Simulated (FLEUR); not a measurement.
## Os/1 ML Co on Os(0001), fcc site, 2 substrate layers: which magnetic order is lowest

The cell holds 4 atoms: 3 Os and 1 Co. Its edges and angles: a = 2.734 Å, b = 2.734 Å, c = 20.335 Å, α = 90.0°, β = 90.0°, γ = 120.0°. pseudomorphic film on the measured substrate lattice, hard-sphere layer spacings, unrelaxed, 14 A of vacuum. Vacuum lies along c.

```
method                                                                      : PBE; all-electron FLAPW film, Dirac cores, scalar-relativistic bands (and 1 further level or step)
program                                                                     : FLEUR MaX-R8.1
settings of one run                                                         : kmax 3.6 1/bohr, gmax 10.8 1/bohr, muffin tin radii Os: 2.35, Co: 2.35 bohr, lmax Os: [10, 8], Co: [10, 8], hist occupations, smearing width 0.05 eV, mixer Anderson, mixing 0.03, max iterations 120, stop 2.00e-5 me/bohr³, film mode on, collinear spin, 12×12×1 k-mesh, mesh matched on, starting moments 0 0 2 0 μB
cost                                                                        : 5 runs, 47 min in all on 4 MPI ranks of Intel Xeon Platinum 8259CL at 2.50GHz (Skylake/Cascade Lake), shared host (the runs of this entry)
notes                                                                       : The run is spin-polarised, with a total moment of 1.26 μB a cell. Only 3 starts were tried; other patterns of signs, canted and longer-period orders were not. A substrate of 2 unrelaxed layers is a model; thickness and relaxation can move these numbers.
lowest state found                                                          : ferromagnetic (initial ferro +)
largest site spin moment                                                    : 1.37 μB
next finished state                                                         : antiferromagnetic, 60.1 meV a seeded atom higher
energy gained by spin polarisation                                          : 74.5 meV a seeded atom
orbital moment on the atom of largest spin, along its spin (spin–orbit run) : 0.105 μB
```

The lowest state found is ferromagnetic, reached from the start ferro +, with moments up to 1.37 μB. The next finished state costs 60 meV a seeded atom.

[Logs and program files are shortened in this print: banners, set-up blocks, solver, clock and traceback lines can be left out without a mark of their own.]

[Logs are printed without paths, hosts, clocks, repeated set-up lines and the standing remarks that a program may print on its own settings, such as how far it seeks lower states.]

[Hosts, paths, dates, database ids (printed as entryN), source tags and the programs' standing remarks are cut or masked in the printed files.]

[Where a cell is said to come from a database of computed structures, the database is the Materials Project.]
